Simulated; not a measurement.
**1T-PtSe2, 1 layer, Te on Se sites (48 atoms): cheaper and dearer calculations compared**

Aim: see how far forces, energy and gap of 1T-PtSe2, 1 layer, Te on Se sites (48 atoms) move when the settings change, and what each change costs. A setting counts as converged where the r.m.s. difference of forces stays under 1 % of the r.m.s. force.

Calculated with an electronic-structure code; Kohn-Sham DFT, PBE, PAW (set soft_2, large core), plane waves.

## (1) Set-up

The cell holds 48 atoms: 16 Pt, 25 Se and 7 Te. Cell: a = 14.920 Å, b = 14.920 Å, c = 14.600 Å, α = 90.0°, β = 90.0°, γ = 120.0°. It derives from PtSe2 (1T-PtSe2) and Te2Pt. 1 layer of 1T-PtSe2 (a = 3.73 Å), 4 x 4 cells; 12 Å of vacuum; 7 of 32 Se replaced by Te at random; not relaxed, displaced by a Gaussian of 0.02 Å. Vacuum lies along c.

Limits known from the start: Sampling is at Γ alone, for a cell whose shortest periodic width is 13 Å. Spin–orbit coupling is left out, which matters for the levels of the heavy elements.

## (2) Plane-wave single point

The first run fixes the reference, at a cutoff of 420 eV.

File input.yaml:

```yaml
crystal:
  lattice:
    - [14.92, 0.0, 0.0]
    - [-7.46, 12.9211, 0.0]
    - [0.0, 0.0, 14.6]
  atoms:
    - { symbol: Pt, position: [0.00014, 0.99825, 0.49907] }
    - { symbol: Se, position: [0.08546, 0.16947, 0.58946] }
    - { symbol: Se, position: [0.16794, 0.08659, 0.41497] }
    - { symbol: Pt, position: [0.99905, 0.25091, 0.49988] }
    - { symbol: Te, position: [0.08504, 0.41986, 0.5888] }
    - { symbol: Se, position: [0.1671, 0.3333, 0.41049] }
    - { symbol: Pt, position: [0.99985, 0.50007, 0.50137] }
    - { symbol: Se, position: [0.08409, 0.66816, 0.59179] }
    - { symbol: Se, position: [0.16592, 0.58377, 0.4101] }
    - { symbol: Pt, position: [0.99864, 0.74902, 0.4995] }
    - { symbol: Se, position: [0.08105, 0.91398, 0.58828] }
    - { symbol: Se, position: [0.16806, 0.83378, 0.41149] }
    - { symbol: Pt, position: [0.25214, 0.00076, 0.50288] }
    - { symbol: Se, position: [0.33294, 0.16661, 0.58823] }
    - { symbol: Te, position: [0.41683, 0.08, 0.41112] }
    - { symbol: Pt, position: [0.24801, 0.24777, 0.49701] }
    - { symbol: Te, position: [0.33182, 0.41627, 0.58953] }
    - { symbol: Te, position: [0.41704, 0.33368, 0.41055] }
    - { symbol: Pt, position: [0.24971, 0.50101, 0.49962] }
    - { symbol: Se, position: [0.33351, 0.66499, 0.59018] }
    - { symbol: Te, position: [0.41789, 0.58222, 0.41169] }
    - { symbol: Pt, position: [0.25168, 0.74998, 0.5005] }
    - { symbol: Se, position: [0.33442, 0.91771, 0.5919] }
    - { symbol: Se, position: [0.41733, 0.83153, 0.41285] }
    - { symbol: Pt, position: [0.4984, 0.99812, 0.50191] }
    - { symbol: Te, position: [0.58492, 0.16662, 0.58823] }
    - { symbol: Se, position: [0.66709, 0.08514, 0.40843] }
    - { symbol: Pt, position: [0.49983, 0.25031, 0.50087] }
    - { symbol: Se, position: [0.583, 0.41711, 0.58831] }
    - { symbol: Se, position: [0.67032, 0.3369, 0.41003] }
    - { symbol: Pt, position: [0.50104, 0.49991, 0.50111] }
    - { symbol: Se, position: [0.58206, 0.66733, 0.58913] }
    - { symbol: Te, position: [0.66654, 0.58063, 0.40932] }
    - { symbol: Pt, position: [0.49932, 0.7507, 0.49841] }
    - { symbol: Se, position: [0.58196, 0.91548, 0.58994] }
    - { symbol: Se, position: [0.6676, 0.83565, 0.411] }
    - { symbol: Pt, position: [0.74895, 0.99969, 0.49926] }
    - { symbol: Se, position: [0.83135, 0.16547, 0.58574] }
    - { symbol: Se, position: [0.91737, 0.08292, 0.41102] }
    - { symbol: Pt, position: [0.75217, 0.25004, 0.4993] }
    - { symbol: Se, position: [0.83586, 0.41759, 0.58783] }
    - { symbol: Se, position: [0.91669, 0.3323, 0.4115] }
    - { symbol: Pt, position: [0.75121, 0.50064, 0.50034] }
    - { symbol: Se, position: [0.831, 0.66665, 0.58674] }
    - { symbol: Se, position: [0.91693, 0.58418, 0.40797] }
    - { symbol: Pt, position: [0.74756, 0.7497, 0.50069] }
    - { symbol: Se, position: [0.83182, 0.91395, 0.59151] }
    - { symbol: Se, position: [0.91173, 0.83336, 0.41007] }
kpoints:
  mp_grid: { grid: [1, 1, 1] }
hamiltonian:
  xc: pbe
  pseudopotentials: { kind: paw, core: large }
scf:
  occupations: { method: gaussian, width: 0.025 }
output:
  forces: true
  populations: intrinsic
  dos:
    method: { smearing: { sigma: 0.08 } }
    de: 0.1
    projected:
      site_lists:
        Pt: [Pt]
        Se: [Se]
        Te: [Te]
        layer_1: [0, 1, 2, 3, 4, 5, 6, 7, 8, 9, 10, 11, 12, 13, 14, 15, 16, 17, 18, 19, 20, 21, 22, 23, 24, 25, 26, 27, 28, 29, 30, 31, 32, 33, 34, 35, 36, 37, 38, 39, 40, 41, 42, 43, 44, 45, 46, 47]
  eigenvalues: true
  write_density: true
  write_potential: true
  volumetric_format: npy
```

Command:

```bash
$ dft run input.yaml --threads 4 --pin off --max-ram 8192MiB --backend cpu --events-out ev --progress --plain --runs-dir out
```

Numbers of over 12 decimals in the logs are rounded to 6 here.

The program printed:

```text
Engine: dft, aarch64-unknown-linux-gnu
Pseudopotentials: kind: paw
Pseudopotential: Pt, paw, valence charge 18, recommended cutoff 420 eV (normal), Pt.paw
Pseudopotential: Se, paw, valence charge 6, recommended cutoff 420 eV (normal), Se.paw#standard-large-core
Pseudopotential: Te, paw, valence charge 6, recommended cutoff 420 eV (normal), Te.paw#standard-large-core
[... 5 lines on functional and potentials left out ...]
Crystal: 48 atoms, lattice volume = 2814.629 Å³
Basis set: ecut = 420 eV, 54931 PW (Γ), exchange–correlation on 200×200×200 points (8 copies of the dense FFT grid, shifted against one another)
Bands: 288, of which v1, the nominal top of the filled ones, is band 240 counted from 1 (239 counted from 0)
Symmetry: 1 space group operations
Space group: P1 (ITA 1), of the structure as read, at distance tolerance 1.4e-4 Å
k-points: 1
[... 7 lines on functional and potentials left out ...]
Initial density: superposition of atomic densities (neutral atoms: chi_scale 0, normalization atom)
Initial wavefunctions: pseudopotential atomic-orbital guess
Functional: x = pbe(κ = 0.804, μ = 0.219515), c = pbe(β = 0.066725)
SCF iter   1: F=—  HF=-299464.803842 eV  |F-HF|=—  |Δ(HF+E_count)|=         —  Δρ=4.82e-2  dr2=6.65e1  ethr=3.10e-3  ⟨swp⟩=10.0  Hψ=1634  notcnv=0  defer=6
preconditioner: auto → Resta (q_TF=auto, 2.032 Å⁻¹)  ε∞=3.7  [insulator: Δε(μ)=1.383 eV  Ē_g=8.019 eV  σ=0.025 eV  W_gap=1.00  n_scr=404 (ndim 8)  ℏωp=13.1 eV  f_vac=0.569  D(μ)=0.00/eV (n_scr^D=0)  ε∞_Penn≈3.7  vacuum switching on, ρ_ref=4.7e-3 e/Å³]
SCF iter   2: F=—  HF=-299456.364546 eV  |F-HF|=—  |Δ(HF+E_count)|=    8.44e0  Δρ=2.09e-2  dr2=2.12e1  ethr=3.10e-3  ⟨swp⟩=4.0  Hψ=679  notcnv=0  defer=36
SCF iter   3: F=—  HF=-299452.840087 eV  |F-HF|=—  |Δ(HF+E_count)|=    3.52e0  Δρ=1.08e-2  dr2=1.61e0  ethr=3.10e-3  ⟨swp⟩=3.0  Hψ=486  notcnv=0  defer=36
SCF iter   4: F=—  HF=-299452.708668 eV  |F-HF|=—  |Δ(HF+E_count)|=   1.31e-1  Δρ=3.41e-3  dr2=1.25e0  ethr=3.35e-4  ⟨swp⟩=5.0  Hψ=601  notcnv=0  defer=36
SCF iter   5: F=—  HF=-299452.545247 eV  |F-HF|=—  |Δ(HF+E_count)|=   1.63e-1  Δρ=7.68e-4  dr2=2.36e-2  ethr=2.60e-4  ⟨swp⟩=3.0  Hψ=380  notcnv=0  defer=36
SCF iter   6: F=—  HF=-299452.562383 eV  |F-HF|=—  |Δ(HF+E_count)|=   1.71e-2  Δρ=7.17e-4  dr2=2.42e-2  ethr=4.91e-6  ⟨swp⟩=3.0  Hψ=495  notcnv=0  defer=36
SCF iter   7: F=—  HF=-299452.560791 eV  |F-HF|=—  |Δ(HF+E_count)|=   1.59e-3  Δρ=2.20e-4  dr2=2.75e-3  ethr=4.91e-6  ⟨swp⟩=3.0  Hψ=417  notcnv=0  defer=36
SCF iter   8: F=—  HF=-299452.561498 eV  |F-HF|=—  |Δ(HF+E_count)|=   7.06e-4  Δρ=1.22e-4  dr2=1.17e-3  ethr=5.72e-7  ⟨swp⟩=3.0  Hψ=517  notcnv=0  defer=36
SCF iter   9: F=—  HF=-299452.561471 eV  |F-HF|=—  |Δ(HF+E_count)|=   2.65e-5  Δρ=5.65e-5  dr2=2.06e-4  ethr=2.43e-7  ⟨swp⟩=3.0  Hψ=411  notcnv=0  defer=36
SCF iter  10: F=—  HF=-299452.561500 eV  |F-HF|=—  |Δ(HF+E_count)|=   2.91e-5  Δρ=2.25e-5  dr2=2.04e-5  ethr=4.28e-8  ⟨swp⟩=3.0  Hψ=427  notcnv=0  defer=36
SCF iter  11: F=—  HF=-299452.560528 eV  |F-HF|=—  |Δ(HF+E_count)|=   9.72e-4  Δρ=1.31e-5  dr2=1.22e-5  ethr=4.24e-9  ⟨swp⟩=2.0  Hψ=501  notcnv=0  defer=36
SCF iter  12: F=—  HF=-299452.560528 eV  |F-HF|=—  |Δ(HF+E_count)|=   2.65e-7  Δρ=4.19e-6  dr2=6.32e-7  ethr=2.54e-9  ⟨swp⟩=3.0  Hψ=382  notcnv=0  defer=36
SCF iter  13: F=—  HF=-299452.560528 eV  |F-HF|=—  |Δ(HF+E_count)|=   2.52e-7  Δρ=2.16e-6  dr2=3.70e-7  ethr=1.32e-10  ⟨swp⟩=3.0  Hψ=488  notcnv=0  defer=36
SCF iter  14: F=—  HF=-299452.560528 eV  |F-HF|=—  |Δ(HF+E_count)|=   4.46e-8  Δρ=1.09e-6  dr2=1.02e-7  ethr=2.08e-11  ⟨swp⟩=22.0  Hψ=3043  notcnv=0
SCF iter  15: F=-299452.560528 eV  HF=-299452.560528 eV  |F-HF|=2.21e-9  |Δ(HF+E_count)|=   5.12e-9  Δρ=3.60e-7  dr2=6.12e-9  ethr=2.08e-11  ⟨swp⟩=12.0  Hψ=2114  notcnv=0
SCF 1 converged in 15 iterations: F = -299452.560528 eV  dr2 = 6.12e-9
  greatest PAW one-centre occupation: 1.000 electrons in one spin orbital (limit 2), on the Pt atom at site 30 (counted from 0), in its partial waves of l = 0
WARN: The output density's exchange-correlation potential varies sharply where the density is thin. Do not read a vacuum level from v_tot or v_xc, or from such a field of the output density. On a cell that repeats whose density bears no net charge and no dipole along the vacuum's axis use v_es (v_loc + v_h of the components); [...]
SCF converged after 15 iterations
Free energy (F): -299452.560528 eV
Harris-Foulkes:  -299452.560528 eV  (|F-HF|=2.21e-9)
Internal energy: -299452.560528 eV  (E = F + TS)
E sigma→0 (E₀):  -299452.560528 eV
Fermi energy:    0.986800 eV
--- Per-component energies (eV) ---
  E_band       = -9795.931990
  E_kinetic    = 13228.815658
  E_local      = -196112.984267  (includes V_loc(G=0)·N_el)
  E_nonlocal   = 4793.159857
  E_hartree    = 90313.940313
  E_xc         = -11433.875936
  E_vxc        = -7476.954868  (∫ρ·V_xc dr)
  E_paw        = -237452.609381  (= ΣΔE_a)
  E_vpaw       = -4855.842792  (= ΣTr[D̂ρ^β])
  E_aug_tail   = 0.003252  (compensation charges beyond the density's cutoff)
  E_ewald      = 37210.989976
  E_smearing   = -0.000000  (= −TS)
  E_closure    = 0.000000  (closes the sum)
  Σ components = -299452.560528   (vs F -299452.560528, Δ=0.00e0)
--- Forces (eV/Å), atoms counted from 1 ---
  atom   1  Pt    -0.48090598     0.36542607     0.53795554
  atom   2  Se    -0.46658164    -0.70487978     0.44730680
  atom   3  Se     0.12939323    -1.38124965    -1.25418846
  atom   4  Pt     0.50239865    -1.13599582    -0.42502639
  atom   5  Te    -0.45292278    -0.72102974     3.08173663
  atom   6  Se    -0.40536133     0.01072417    -0.48207715
  atom   7  Pt    -0.93580426     0.94218080    -1.17112746
  atom   8  Se    -0.10843649     0.04065534    -0.11150835
  atom   9  Se    -0.30102541     0.26587344    -0.43070654
  atom  10  Pt     0.05599888     0.16878263    -0.27671927
  atom  11  Se    -0.11931843     0.03706572     0.60236575
  atom  12  Se    -0.07074813    -0.05817210    -0.03218504
  atom  13  Pt    -1.43240912    -0.85609728     0.19573186
  atom  14  Se    -0.07628942     0.10512006     0.59137204
[...]
atom  47  Se    -0.11946611     0.66983304     0.08763663
  atom  48  Se     0.56923043    -0.05531246    -0.17033561
  max |Σ_I F_I| component: 8.57e-6 eV/Å
--- Band table (eV) ---
  k-point 0: bands = ["-98.4881", "-98.4789", "-98.4684", "-98.4445", [... 272 levels ...], "5.2715", "5.4537", "5.5016", "5.5289", "5.5474", "5.6153", "5.6438", "5.9083", "5.9403", "5.9599", "5.9738", "5.9895"]
--- intrinsic populations: 48 sites ---
  site symbol       q [e]
     0     Pt     17.4255
     1     Se      6.3619
     2     Se      6.3114
[...]
47     Se      6.2810
  spilling = 0.000000 (of n_electrons = 480.000000)
```

Run time: 48 s. Hardware: 4 threads of Arm Neoverse V1, shared host; peak memory 2.7 GiB; 3.1 min of CPU time.

Reading the cycles: dr2 is the Hartree energy of the density residual (eV), the measure of convergence; HF is the Harris–Foulkes estimate of the energy, which meets the free energy F at convergence.

The program notes that potentials were chosen by core size and the exchange-correlation potential is rough where the density is thin.

Read from the output:

- free energy: -299452.5605 eV
- free energy per atom: -6238.5950 eV/atom
- SCF cycles: 15
- r.m.s. force component: 0.8278 eV/Å
- longest force: 3.278 eV/Å
- Fermi energy: 0.9868 eV
- gap (highest filled to lowest empty level): 0.9922 eV
- potential in mid-vacuum, over the Fermi level: 4.75 eV
- potential 4.5 Å over the upper face: 4.756 eV
- potential 4.5 Å under the lower face: 4.744 eV

The r.m.s. force component of 0.83 eV/Å sets the scale for the differences below.

## (3) Dispersion D3(BJ)

Semilocal functionals miss long-range dispersion, so a term for it is added. Such a term doesn't depend on the density, so the levels stay.

This step: Kohn-Sham DFT, PBE+D3(BJ), PAW (set soft_2, large core), plane waves.

input.yaml, the sections that differ from step 2:

```yaml
hamiltonian:
  xc: pbe
  pseudopotentials: { kind: paw, core: large }
  dispersion: d3bj
output:
  forces: true
  populations: true
  dos:
    method: { smearing: { sigma: 0.1 } }
    de: 0.1
    projected:
      site_lists:
        Pt: [Pt]
        Se: [Se]
        Te: [Te]
        layer_1: [0, 1, 2, 3, 4, 5, 6, 7, 8, 9, 10, 11, 12, 13, 14, 15, 16, 17, 18, 19, 20, 21, 22, 23, 24, 25, 26, 27, 28, 29, 30, 31, 32, 33, 34, 35, 36, 37, 38, 39, 40, 41, 42, 43, 44, 45, 46, 47]
  eigenvalues: true
# crystal, kpoints, scf: as in step 2
```

The program printed:

```text
[...]
Crystal: 48 atoms, lattice volume = 2814.629 Å³
Basis set: ecut = 420 eV, 54931 PW (Γ), exchange–correlation on 200×200×200 points (8 copies of the dense FFT grid, shifted against one another)
Bands: 288, of which v1, the nominal top of the filled ones, is band 240 counted from 1 (239 counted from 0)
Symmetry: 1 space group operations
[...]
k-points: 1
[...]
SCF iter   1: F=—  HF=-299480.128897 eV  |F-HF|=—  |Δ(HF+E_count)|=         —  Δρ=4.82e-2  dr2=6.65e1  ethr=3.10e-3  ⟨swp⟩=10.0  Hψ=1634  notcnv=0  defer=6
[...]
SCF iter  14: F=—  HF=-299467.885583 eV  |F-HF|=—  |Δ(HF+E_count)|=   4.48e-8  Δρ=1.09e-6  dr2=1.01e-7  ethr=2.08e-11  ⟨swp⟩=15.0  Hψ=1763  notcnv=0
SCF iter  15: F=-299467.885583 eV  HF=-299467.885583 eV  |F-HF|=1.98e-9  |Δ(HF+E_count)|=   5.12e-9  Δρ=3.60e-7  dr2=6.13e-9  ethr=2.08e-11  ⟨swp⟩=5.0  Hψ=874  notcnv=0
SCF 1 converged in 15 iterations: F = -299467.885583 eV  dr2 = 6.13e-9
[...]
SCF converged after 15 iterations
Free energy (F): -299467.885583 eV
[...]
Internal energy: -299467.885583 eV  (E = F + TS)
E sigma→0 (E₀):  -299467.885583 eV
Fermi energy:    0.986800 eV
[...]
Σ components = -299467.885583   (vs F -299467.885583, Δ=0.00e0)
--- Forces (eV/Å), atoms counted from 1 ---
  atom   1  Pt    -0.47924540     0.36932698     0.53818425
  atom   2  Se    -0.46436887    -0.70326646     0.37249617
  atom   3  Se     0.13000702    -1.37766401    -1.18359851
  atom   4  Pt     0.50576127    -1.13404765    -0.42529249
[...]
atom  48  Se     0.57004833    -0.05575497    -0.09754931
  max |Σ_I F_I| component: 5.53e-5 eV/Å
--- Band table (eV) ---
[...]
--- Löwdin populations: 48 sites ---
  site symbol       q [e]
     0     Pt     17.3662
     1     Se      6.2741
     2     Se      6.2259
[...]
47     Se      6.1976
  spilling = 0.008056 (of n_electrons = 480.000000)
```

Elapsed: 41 s, on 4 threads; peak memory 2.7 GiB.

Forces differ from the reference by 36 meV/Å r.m.s., 4.4 % of their size.

## (4) Cutoff 300 eV

A lower cutoff means fewer plane waves; the question is what that does to the forces. It goes from 420 to 300 eV.

This step: Kohn-Sham DFT, PBE, PAW (set soft_2, large core), plane waves.

Edit input.yaml of step 3 so:

```diff
@@ -12,3 +12,2 @@
   pseudopotentials: { kind: paw, core: large }
-  dispersion: d3bj
 scf:
@@ -19,3 +18,3 @@
   dos:
-    method: { smearing: { sigma: 0.1 } }
+    method: { smearing: { sigma: 0.08 } }
     de: 0.1
@@ -28 +27,3 @@
   eigenvalues: true
+basis:
+  ecutwfc: "300 eV"
```

The program printed:

```text
Warning: basis.ecutwfc = 300 eV is below the records' recommended 420 eV, and the density's cutoff is lower with it unless basis.ecutrho_ratio is high enough to keep the records' density cutoff: compare with a run at a higher cutoff
[...]
Crystal: 48 atoms, lattice volume = 2814.629 Å³
Basis set: ecut = 300 eV, 33197 PW (Γ), exchange–correlation on 180×180×180 points (8 copies of the dense FFT grid, shifted against one another)
Bands: 288, of which v1, the nominal top of the filled ones, is band 240 counted from 1 (239 counted from 0)
Symmetry: 1 space group operations
[...]
k-points: 1
[...]
SCF iter   1: F=—  HF=-299461.182824 eV  |F-HF|=—  |Δ(HF+E_count)|=         —  Δρ=4.84e-2  dr2=6.80e1  ethr=3.10e-3  ⟨swp⟩=9.0  Hψ=1526  notcnv=0  defer=13
[...]
SCF iter  14: F=-299448.517804 eV  HF=-299448.517804 eV  |F-HF|=1.11e-8  |Δ(HF+E_count)|=   1.48e-8  Δρ=1.03e-6  dr2=4.13e-8  ethr=2.08e-11  ⟨swp⟩=16.0  Hψ=1780  notcnv=0
SCF 1 converged in 14 iterations: F = -299448.517804 eV  dr2 = 4.13e-8
[...]
SCF converged after 14 iterations
Free energy (F): -299448.517804 eV
[...]
Internal energy: -299448.517804 eV  (E = F + TS)
E sigma→0 (E₀):  -299448.517804 eV
Fermi energy:    0.986798 eV
[...]
--- Forces (eV/Å), atoms counted from 1 ---
  atom   1  Pt    -0.47992260     0.36363241     0.53468999
  atom   2  Se    -0.46814932    -0.70615950     0.47794626
  atom   3  Se     0.12733752    -1.37594062    -1.27729545
  atom   4  Pt     0.50065283    -1.15948967    -0.43993820
  atom   5  Te    -0.45085821    -0.71514985     3.14494182
  atom   6  Se    -0.40379948     0.00975770    -0.50831399
  atom   7  Pt    -0.95287859     0.94909242    -1.17762290
  atom   8  Se    -0.10886836     0.04196321    -0.08058711
  atom   9  Se    -0.30349169     0.26667310    -0.46024598
  atom  10  Pt     0.05784004     0.16966929    -0.27534375
  atom  11  Se    -0.12226768     0.03505578     0.63088969
  atom  12  Se    -0.07116322    -0.05892255    -0.06115383
  atom  13  Pt    -1.45099892    -0.86632846     0.21262916
  atom  14  Se    -0.07572371     0.10291212     0.61724365
[...]
atom  47  Se    -0.11910498     0.67168453     0.11843149
  atom  48  Se     0.56850488    -0.05276873    -0.19770533
  max |Σ_I F_I| component: 4.04e-5 eV/Å
--- Band table (eV) ---
[...]
--- Löwdin populations: 48 sites ---
  site symbol       q [e]
     0     Pt     17.3681
     1     Se      6.2744
     2     Se      6.2261
[...]
47     Se      6.1976
  spilling = 0.007979 (of n_electrons = 480.000000)
```

It took 25 s on 4 threads; peak memory 1.9 GiB.

The program notes that the cutoff lies under the one recommended for these potentials.

Forces differ from the reference by 21 meV/Å r.m.s., 2.5 % of their size, over a tolerance of 1 %; the energy by +84 meV/atom. The setting is coarser than the default on purpose.

## (5) Functional PBEsol

PBEsol restores the gradient expansion of exchange for slowly varying densities and usually gives shorter bonds in solids than PBE.

This step: Kohn-Sham DFT, PBEsol, PAW (set soft_2, large core), plane waves.

Edit input.yaml of step 4 so:

```diff
@@ -10,3 +10,3 @@
 hamiltonian:
-  xc: pbe
+  xc: pbesol
   pseudopotentials: { kind: paw, core: large }
@@ -18,3 +18,3 @@
   dos:
-    method: { smearing: { sigma: 0.08 } }
+    method: { smearing: { sigma: 0.1 } }
     de: 0.1
@@ -27,3 +27 @@
   eigenvalues: true
-basis:
-  ecutwfc: "300 eV"
```

The program printed:

```text
[...]
Crystal: 48 atoms, lattice volume = 2814.629 Å³
Basis set: ecut = 420 eV, 54931 PW (Γ), exchange–correlation on 200×200×200 points (8 copies of the dense FFT grid, shifted against one another)
Bands: 288, of which v1, the nominal top of the filled ones, is band 240 counted from 1 (239 counted from 0)
Symmetry: 1 space group operations
[...]
k-points: 1
[...]
SCF iter   1: F=—  HF=-295567.887388 eV  |F-HF|=—  |Δ(HF+E_count)|=         —  Δρ=4.89e-2  dr2=6.81e1  ethr=3.10e-3  ⟨swp⟩=8.0  Hψ=1477  notcnv=0  defer=14
[...]
SCF iter  14: F=—  HF=-295554.224746 eV  |F-HF|=—  |Δ(HF+E_count)|=   2.12e-8  Δρ=1.56e-6  dr2=1.81e-7  ethr=2.88e-10  ⟨swp⟩=2.0  Hψ=402  notcnv=0  defer=36
SCF iter  15: F=-295554.224746 eV  HF=-295554.224746 eV  |F-HF|=1.28e-9  |Δ(HF+E_count)|=   2.58e-8  Δρ=6.30e-7  dr2=2.44e-8  ethr=2.08e-11  ⟨swp⟩=17.0  Hψ=1508  notcnv=0
SCF 1 converged in 15 iterations: F = -295554.224746 eV  dr2 = 2.44e-8
[...]
SCF converged after 15 iterations
Free energy (F): -295554.224746 eV
[...]
Internal energy: -295554.224746 eV  (E = F + TS)
E sigma→0 (E₀):  -295554.224746 eV
Fermi energy:    0.901711 eV
[...]
Σ components = -295554.224746   (vs F -295554.224746, Δ=0.00e0)
--- Forces (eV/Å), atoms counted from 1 ---
  atom   1  Pt    -0.46305306     0.35373297     0.52179470
  atom   2  Se    -0.44989806    -0.67576939    -0.01034433
  atom   3  Se     0.11970771    -1.32909812    -0.78174823
  atom   4  Pt     0.48697647    -1.10572532    -0.42008196
[...]
atom  48  Se     0.54794240    -0.05209446     0.28886171
  max |Σ_I F_I| component: 4.06e-5 eV/Å
--- Band table (eV) ---
[...]
--- Löwdin populations: 48 sites ---
  site symbol       q [e]
     0     Pt     17.3758
     1     Se      6.2659
     2     Se      6.2187
[...]
47     Se      6.1910
  spilling = 0.008169 (of n_electrons = 480.000000)
```

Run time: 38 s. Hardware: 4 threads; peak memory 2.7 GiB; 2.4 min of CPU time.

Forces differ from the reference by 228 meV/Å r.m.s., 28 % of their size; the gap by -0.022 eV.

(Part 1 of 3 ends here.)

[Logs are printed without paths, hosts, clocks, repeated set-up lines and the standing remarks that a program may print on its own settings, such as how far it seeks lower states.]

[Hosts, paths, dates, database ids (printed as entryN), source tags and the programs' standing remarks are cut or masked in the printed files.]
